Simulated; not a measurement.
**What other settings do to the phonons of Mg2BeN2 (built on the sites of a database entry of BaMg2Sb2)**

Aim: a phonon run on Mg2BeN2 (built on the sites of a database entry of BaMg2Sb2) at the usual settings, then tests of other inputs against it.

Calculated with an electronic-structure code; DFT PBEsol, scalar-relativistic, plane waves, PAW.

The structure was built from a prototype and need not be the compound's stable phase.

## (1) The structure

It takes space group P-3m1 (No. 164, trigonal). The conventional cell has a = 3.358 Å, b = 3.358 Å, c = 5.088 Å, α = 90.00°, β = 90.00°, γ = 120.00°. Nearest to Be lie 6 N at 2.23 Å. Mg has 4 N at 2.00 to 2.40 Å nearest. N has 4 Mg at 2.00 to 2.40 Å and 3 Be at 2.23 Å nearest. Farther neighbours and most contacts between anions are not listed.

## (2) Zone-centre response

The cell comes from relaxations at this level that are not shown. The zone centre comes first: it holds the modes that light can see, as far as symmetry allows. The response to a homogeneous field gives the Born charges and the dielectric tensor, and its change with displacement the Raman tensors.

The input, input.yaml:

```yaml
crystal:
  lattice:
    - [3.3580224891, 2.7e-06, 0.0]
    - [-1.6790135829, 2.908131432, 0.0]
    - [0.0, 0.0, 5.0875578533]
  atoms:
    - { symbol: Be, position: [0.0, 0.0, 0.0] }
    - { symbol: Mg, position: [0.3333333333, 0.6666666667, 0.6874943998] }
    - { symbol: Mg, position: [0.6666666667, 0.3333333333, 0.3125056002] }
    - { symbol: "N", position: [0.3333333333, 0.6666666667, 0.2163585109] }
    - { symbol: "N", position: [0.6666666667, 0.3333333333, 0.7836414891] }
kpoints:
  mp_grid: { grid: [9, 9, 6] }
hamiltonian:
  xc: pbesol
scf:
  occupations: { method: fixed }
output:
  eigenvalues: true
phonons:
  method: dfpt
  dielectric: true
  rigid_motions: translations
  raman: true
```

On the command line:

```
> dft run input.yaml --threads 8 --pin off --max-ram 14336MiB --backend cpu --events-out ev --progress --plain --runs-dir out
```

Numbers of over 12 decimals in the logs are rounded to 6 here.

The log of the run:

```text
Engine: dft, aarch64-unknown-linux-gnu
Pseudopotentials: kind: paw
Pseudopotential: Be, paw, valence charge 2, recommended cutoff 420 eV (normal), Be.paw
Pseudopotential: Mg, paw, valence charge 10, recommended cutoff 420 eV (normal), Mg.paw
Pseudopotential: N, paw, valence charge 5, recommended cutoff 420 eV (normal), N.paw
Functional definition: PBEsol
  exchange = pbesol_x
  correlation = pbesol_c
Crystal: 5 atoms, lattice volume = 49.683 Å³
Basis set: ecut = 420 eV, 953 PW (Γ), exchange–correlation on 48×48×72 points (8 copies of the dense FFT grid, shifted against one another)
Bands: 21, of which v1, the nominal top of the filled ones, is band 16 counted from 1 (15 counted from 0)
Symmetry: 12 space group operations
k-points: 140 of 486 (irreducible under 2 space group operations, time reversal used)
Non-local potential: Be, projectors of the file, l = 0: 2, l = 1: 2, l = 2: 1
Non-local potential: Mg, projectors of the file, l = 0: 3, l = 1: 2, l = 2: 1
Non-local potential: N, projectors of the file, l = 0: 2, l = 1: 2, l = 2: 1
PAW form: soft (Blöchl's): semilocal exchange-correlation on the pseudo side does not see the compensation charge
PAW frozen core: Be, regenerated for the run's functional, and the local potential with it (the file was generated under x = pbe(κ = 0.804, μ = 0.219515), c = pbe(β = 0.066725))
PAW frozen core: Mg, regenerated for the run's functional, and the local potential with it (the file was generated under x = pbe(κ = 0.804, μ = 0.219515), c = pbe(β = 0.066725))
PAW frozen core: N, regenerated for the run's functional, and the local potential with it (the file was generated under x = pbe(κ = 0.804, μ = 0.219515), c = pbe(β = 0.066725))
PAW one-centre angular grid: Be, 110 points (default); XC on 64 Gauss nodes
PAW one-centre angular grid: Mg, 110 points (default); XC on 64 Gauss nodes
PAW one-centre angular grid: N, 110 points (default); XC on 64 Gauss nodes
Initial density: superposition of atomic densities (neutral atoms: chi_scale 0, normalization atom), corrected by the library's trained network
Initial wavefunctions: pseudopotential atomic-orbital guess
Functional: x = pbesol(κ = 0.804, μ = 0.123457), c = pbesol(β = 0.046)
SCF iter   1: F=—  HF=-4673.122781 eV  |F-HF|=—  |Δ(HF+E_count)|=         —  Δρ=1.16e-2  dr2=7.11e-2  ethr=1.77e-3  ⟨swp⟩=5.0  Hψ=12440  notcnv=0  defer=410
preconditioner: auto → Resta (q_TF=auto, 2.535 Å⁻¹)  ε∞=4.5  [insulator: Δε(μ)=1.234 eV  Ē_g=11.192 eV  n_scr=22 (ndim 8)  ℏωp=21.1 eV  f_vac=0.000  ε∞_Penn≈4.5]
SCF iter   2: F=—  HF=-4673.102840 eV  |F-HF|=—  |Δ(HF+E_count)|=   1.99e-2  Δρ=2.10e-3  dr2=1.03e-3  ethr=2.22e-4  ⟨swp⟩=2.0  Hψ=4804  notcnv=0  defer=419
SCF iter   3: F=—  HF=-4673.102560 eV  |F-HF|=—  |Δ(HF+E_count)|=   2.79e-4  Δρ=1.02e-3  dr2=3.13e-4  ethr=3.20e-6  ⟨swp⟩=2.0  Hψ=5039  notcnv=0  defer=419
SCF iter   4: F=—  HF=-4673.102540 eV  |F-HF|=—  |Δ(HF+E_count)|=   2.06e-5  Δρ=2.14e-4  dr2=1.82e-5  ethr=9.77e-7  ⟨swp⟩=2.0  Hψ=4955  notcnv=0  defer=395
SCF iter   5: F=—  HF=-4673.102539 eV  |F-HF|=—  |Δ(HF+E_count)|=   3.83e-7  Δρ=3.14e-5  dr2=3.44e-7  ethr=5.70e-8  ⟨swp⟩=2.0  Hψ=4652  notcnv=0  defer=140
SCF iter   6: F=—  HF=-4673.102539 eV  |F-HF|=—  |Δ(HF+E_count)|=   2.07e-7  Δρ=3.52e-6  dr2=7.65e-9  ethr=1.07e-9  ⟨swp⟩=1.9  Hψ=4221  notcnv=0  defer=140
SCF iter   7: F=—  HF=-4673.102539 eV  |F-HF|=—  |Δ(HF+E_count)|=  4.51e-10  Δρ=8.62e-7  dr2=4.43e-10  ethr=2.39e-11  ⟨swp⟩=2.9  Hψ=5696  notcnv=0  defer=140
SCF iter   8: F=-4673.102539 eV  HF=-4673.102539 eV  |F-HF|=9.09e-13  |Δ(HF+E_count)|=  9.09e-12  Δρ=1.49e-7  dr2=1.04e-11  ethr=1.00e-12  ⟨swp⟩=10.7  Hψ=16589  notcnv=0
SCF 1 converged in 8 iterations: F = -4673.102539 eV  dr2 = 1.04e-11
  greatest PAW one-centre occupation: 1.000 electrons in one spin orbital (limit 2), on the Mg atom at site 2 (counted from 0), in its partial waves of l = 0
NSCF: frozen V_eff on 4 k-points
DFPT response loops at Γ: preconditioner auto → Resta (q_TF=auto, 2.535 Å⁻¹)  ε∞=6.7 (no band partly filled); β = 1.00, the filter's whole step (`scf.mixing.beta` (0.50) is not read by the response loops at its default; to damp them type it under 1.00, their step now; it binds the ground state too); Broyden in place of MSR1
── the response to a field inside a basis, on 12×12×8 k-points: an SCF that follows is theirs, and a resumed run solves both again ──
Bands: 17, of which v1, the nominal top of the filled ones, is band 16 counted from 1 (15 counted from 0)
k-points: 312
Initial density: handed on by an earlier stage of this run
Initial wavefunctions: pseudopotential atomic-orbital guess (no wavefunctions were taken with the density)
Eigensolver: Dense (312 Hₖ)
SCF iter   1: F=—  HF=-4673.102512 eV  |F-HF|=—  |Δ(HF+E_count)|=         —  Δρ=3.09e-4  dr2=7.98e-6  ethr=1.00e-1
preconditioner: auto → Resta (q_TF=auto, 2.535 Å⁻¹)  ε∞=6.3  [insulator: Δε(μ)=1.419 eV  Ē_g=9.128 eV  n_scr=22 (ndim 8)  ℏωp=21.1 eV  f_vac=0.000  ε∞_Penn≈6.3]
SCF iter   2: F=—  HF=-4673.102517 eV  |F-HF|=—  |Δ(HF+E_count)|=   4.58e-6  Δρ=1.50e-4  dr2=1.89e-6  ethr=2.49e-8
SCF iter   3: F=—  HF=-4673.102519 eV  |F-HF|=—  |Δ(HF+E_count)|=   2.02e-6  Δρ=4.46e-5  dr2=1.54e-7  ethr=5.92e-9
SCF iter   4: F=—  HF=-4673.102519 eV  |F-HF|=—  |Δ(HF+E_count)|=   1.68e-7  Δρ=2.46e-6  dr2=1.70e-9  ethr=4.83e-10
SCF iter   5: F=-4673.102519 eV  HF=-4673.102519 eV  |F-HF|=9.09e-12  |Δ(HF+E_count)|=   1.13e-9  Δρ=2.53e-7  dr2=2.20e-11  ethr=5.33e-12
SCF 1 converged in 5 iterations: F = -4673.102519 eV  dr2 = 2.20e-11
DFPT response loops at Γ: preconditioner auto → Resta (q_TF=auto, 2.535 Å⁻¹)  ε∞=6.5 (no band partly filled); β = 1.00, the filter's whole step (`scf.mixing.beta` (0.50) is not read by the response loops at its default; to damp them type it under 1.00, their step now; it binds the ground state too); Broyden in place of MSR1
DFPT response loops at Γ: mixed as the last ones told, above
WARN: field response: ε∞ stands inside a basis, on 12×12×8 points; the force constants stand on the 9×9×6 k-mesh, whose period is 10.00 times the interband length at k = (0.0000, 0.0000, 0.0000), direct gap 1.355 eV, under 14: take them and everything formed from them as unconverged, and compare with a denser kpoints.mp_grid
SCF converged after 8 iterations
Free energy (F): -4673.102539 eV
Harris-Foulkes:  -4673.102539 eV  (|F-HF|=9.09e-13)
Internal energy: -4673.102539 eV  (E = F + TS)
E sigma→0 (E₀):  -4673.102539 eV
Fermi energy:    8.648279 eV
--- Per-component energies (eV) ---
  E_band       = -594.378360
  E_kinetic    = 432.821086
  E_local      = -3363.128901  (includes V_loc(G=0)·N_el)
  E_nonlocal   = 286.278550
  E_hartree    = 1192.994003
  E_xc         = -198.334016
  E_vxc        = -250.464806  (∫ρ·V_xc dr)
  E_paw        = -860.552461  (= ΣΔE_a)
  E_vpaw       = -85.872484  (= ΣTr[D̂ρ^β])
  E_aug_tail   = 0.000169  (compensation charges beyond the density's cutoff)
  E_ewald      = -2163.364423
  E_core_change = 0.183454  (= ΣΔE_core)
  E_smearing   = -0.000000  (= −TS)
  E_closure    = -0.000000  (closes the sum)
  Σ components = -4673.102539   (vs F -4673.102539, Δ=0.00e0)
--- Band table (eV; the first three rows and the last of 140) ---
  k-point 0: bands = [... 12 lower, 6.9946, 7.3213, 7.3213, 8.6483, 10.0036, 11.8983, 14.9229, 14.9229, ... 1 higher]
  k-point 1: bands = [... 12 lower, 7.0156, 7.3042, 7.3042, 7.8389, 10.6744, 11.9636, 14.8745, 14.8745, ... 1 higher]
  k-point 2: bands = [... 12 lower, 7.0689, 7.0689, 7.2575, 7.2575, 11.3730, 12.2885, 14.7846, 14.7846, ... 1 higher]
  k-point 139: bands = [... 12 lower, 4.9893, 5.6799, 7.4968, 7.5196, 12.4673, 13.7476, 15.1895, 15.3318, ... 1 higher]
--- Phonons (Γ-DFPT): 6 representative perturbations + reference, on 140 of 486 k-points (Σ response iterations 17) ---
  k mesh reduced under 2 symmetry operations, with k and −k counted as one. Each operation leaves every solved perturbation unchanged. A smaller set is not considered because the run solves the response to a homogeneous field
  ASR residual: 1.167e-4 → 0.000e0 eV/Å²; symmetrization residual: 1.603e-4 eV/Å²
  ASR residual per site (eV/Å²): 1.17e-4 7.05e-5 7.05e-5 1.01e-4 1.01e-4
  Γ frequencies (cm⁻¹): -212.52 -212.52 -138.27 0.00 0.00 0.00 263.10 263.10 295.51 488.14 565.23 605.61 605.61 605.71 605.71
  ε∞ (high-frequency dielectric tensor):
        6.205403     0.000000    -0.000000
        0.000000     6.205403     0.000000
       -0.000000     0.000000     7.074467
  softest optical mode at Γ: -212.52 cm⁻¹; the repairs (sum rule, projections) moved no ω² at Γ by more than (8.72 cm⁻¹)²
  Born effective charges Z* (e; rows j = field, columns β = displacement):
    site 0:
         2.64247   -0.00000   -0.00000
        -0.00000    2.64247    0.00000
         0.00000   -0.00000    1.82285
    site 1:
         1.57932   -0.00000    0.00000
        -0.00000    1.57932    0.00000
        -0.00000    0.00000    2.07637
    site 2:
         1.57932   -0.00000    0.00000
        -0.00000    1.57932    0.00000
        -0.00000    0.00000    2.07637
    site 3:
        -2.90055    0.00000   -0.00000
         0.00000   -2.90055   -0.00000
         0.00000   -0.00000   -2.98779
    site 4:
        -2.90055    0.00000    0.00000
         0.00000   -2.90055   -0.00000
        -0.00000   -0.00000   -2.98779
  Z* charge neutrality: 1.085e-2 e pre-enforcement
  solved inside a basis spanned on kpoints, on 12×12×8 k-points transformed towards the longest dipole: ε∞ is read to err by 3.2e-2, Z* by 3.0e-2 e (field_mesh: kpoints solves on kpoints); Z* is corrected for what the basis lacks
  Raman tensors (in the event stream and the table raman_tensors.tsv): an entry may err by 2.6e0 Å², one of the second-order susceptibility by 4.3e-20 pm/V (basis, points and sum rule); their sum over the sites missed zero by 3.553e-15 Å² ahead of its enforcement
  optical modes at Γ without the LO–TO term, one row a degenerate level:
      ω (cm⁻¹)  modes    IR ((D/Å)²/amu)  static Raman (Å⁴/amu)  depolarisation
       -212.52      2            62.9709                 0.0000               —
       -138.27      1            42.1314                 0.0000               —
        263.10      2             0.0000                 0.3436           0.750
        295.51      1             0.0000                72.6921           0.194
        488.14      1             0.0000               639.5340           0.059
        565.23      1             3.9663                 0.0000               —
        605.61      2             0.0000                41.0228           0.750
        605.71      2            37.6792                 0.0000               —
  optical modes at Γ + LO–TO along q̂ = [1.0000, 0.0000, 0.0000]:
      ω (cm⁻¹)  modes    IR ((D/Å)²/amu)  static Raman (Å⁴/amu)  depolarisation
       -212.52      1            31.4854                 0.0000               —
       -138.27      1            42.1314                 0.0000               —
        263.10      2             0.0000                 0.3436           0.750
        295.51      1             0.0000                72.6921           0.194
        317.81      1            12.0069                 0.0000               —
        488.14      1             0.0000               639.5340           0.059
        565.23      1             3.9663                 0.0000               —
        605.61      2             0.0000                41.0228           0.750
        605.71      1            18.8396                 0.0000               —
        754.23      1            38.3181                 0.0000               —
  optical modes at Γ + LO–TO along q̂ = [0.0000, 1.0000, 0.0000]:
      ω (cm⁻¹)  modes    IR ((D/Å)²/amu)  static Raman (Å⁴/amu)  depolarisation
       -212.52      1            31.4854                 0.0000               —
       -138.27      1            42.1314                 0.0000               —
        263.10      2             0.0000                 0.3436           0.750
        295.51      1             0.0000                72.6921           0.194
        317.81      1            12.0069                 0.0000               —
        488.14      1             0.0000               639.5340           0.059
        565.23      1             3.9663                 0.0000               —
        605.61      2             0.0000                41.0228           0.750
        605.71      1            18.8396                 0.0000               —
        754.23      1            38.3181                 0.0000               —
  optical modes at Γ + LO–TO along q̂ = [0.0000, 0.0000, 1.0000]:
      ω (cm⁻¹)  modes    IR ((D/Å)²/amu)  static Raman (Å⁴/amu)  depolarisation
       -212.52      2            62.9709                 0.0000               —
        263.10      2             0.0000                 0.3436           0.750
        295.51      1             0.0000                72.6921           0.194
        441.69      1            23.1221                 0.0000               —
        488.14      1             0.0000               639.5340           0.059
        605.61      2             0.0000                41.0228           0.750
        605.71      2            37.6792                 0.0000               —
        620.48      1            22.9755                 0.0000               —
```

Run time: 3.9 min. Hardware: 8 threads of Arm Neoverse V2, shared host; peak memory 2.9 GiB; 30 min of CPU time.

Reading the cycles: dr2 is the Hartree energy of the density residual (eV), the measure of convergence; HF is the Harris–Foulkes estimate of the energy, which meets the free energy F at convergence.

This step gave:

* gap on the k-mesh: 1.355 eV
* volume per atom: 9.937 Å³
* sum-rule residual before enforcement: 1.17e-4 eV/Å²
* miss of the charge sum rule: 0.01085 e
* estimated error of the dielectric tensor: 0.03198
* estimated error of the Born charges: 0.03033 e
* point group: -3m
* highest optical mode at the zone centre (no LO-TO term): 605.7 cm⁻¹
* lowest optical zone-centre mode: -212.5 cm⁻¹
* mean high-frequency dielectric constant: 6.495
* largest Born charge (third of the trace): -2.930 e
* top of the zone-centre spectrum with the field: 754.2 cm⁻¹

Without the LO-TO term. Patterns of degenerate modes are one choice out of their space. The modes at Γ (shares of kinetic energy by element, %) (negative means imaginary):

| mode | frequency (cm⁻¹) | symmetry | Be % | Mg % | N % |
| --- | --- | --- | --- | --- | --- |
| 1 | -212.5 | Eu | 85 | 1 | 14 |
| 2 | -212.5 | Eu | 85 | 1 | 14 |
| 3 | -138.3 | A2u | 3 | 30 | 67 |
| 4 | 0.0 | acoustic | 11 | 57 | 33 |
| 5 | 0.0 | acoustic | 11 | 57 | 33 |
| 6 | 0.0 | acoustic | 11 | 57 | 33 |
| 7 | 263.1 | Eg | 0 | 61 | 39 |
| 8 | 263.1 | Eg | 0 | 61 | 39 |
| 9 | 295.5 | A1g | 0 | 79 | 21 |
| 10 | 488.1 | A1g | 0 | 21 | 79 |
| 11 | 565.2 | A2u | 87 | 13 | 0 |
| 12 | 605.6 | Eg | 0 | 39 | 61 |
| 13 | 605.6 | Eg | 0 | 39 | 61 |
| 14 | 605.7 | Eu | 5 | 42 | 53 |
| 15 | 605.7 | Eu | 5 | 42 | 53 |

Displacements in mode 1 (-212.5 cm⁻¹), the largest set to 1:
```
Be1 -0.95  1.00  0.00
Mg2  0.05 -0.05  0.00
Mg3  0.05 -0.05  0.00
N4   0.22 -0.23  0.00
N5   0.22 -0.23  0.00
```

Displacements in mode 7 (263.1 cm⁻¹), the largest set to 1:
```
Be1  0.00  0.00  0.00
Mg2 -0.23  0.96  0.00
Mg3  0.23 -0.96  0.00
N4   0.24 -1.00  0.00
N5  -0.24  1.00  0.00
```

Before it was imposed, the acoustic sum rule was missed by 1.2e-4 eV/Å² and the charge sum rule by 0.011 e. Small misses are needed for a sound result but don't prove that mesh and cutoff are converged. The lowest optical mode is imaginary, 212.5i cm⁻¹, so the energy falls along it.

The log warns of the k mesh: “the force constants stand on the 9×9×6 k-mesh, whose period is 10.00 times the interband length at k = (0.0000, 0.0000, 0.0000), direct gap 1.355 eV, under 14: take them and everything formed from them as unconverged”.

(Continued in part 2 of 2.)

[Logs are printed without paths, hosts, clocks, repeated set-up lines and the standing remarks that a program may print on its own settings, such as how far it seeks lower states.]

[Hosts, paths, dates, database ids (printed as entryN), source tags and the programs' standing remarks are cut or masked in the printed files.]
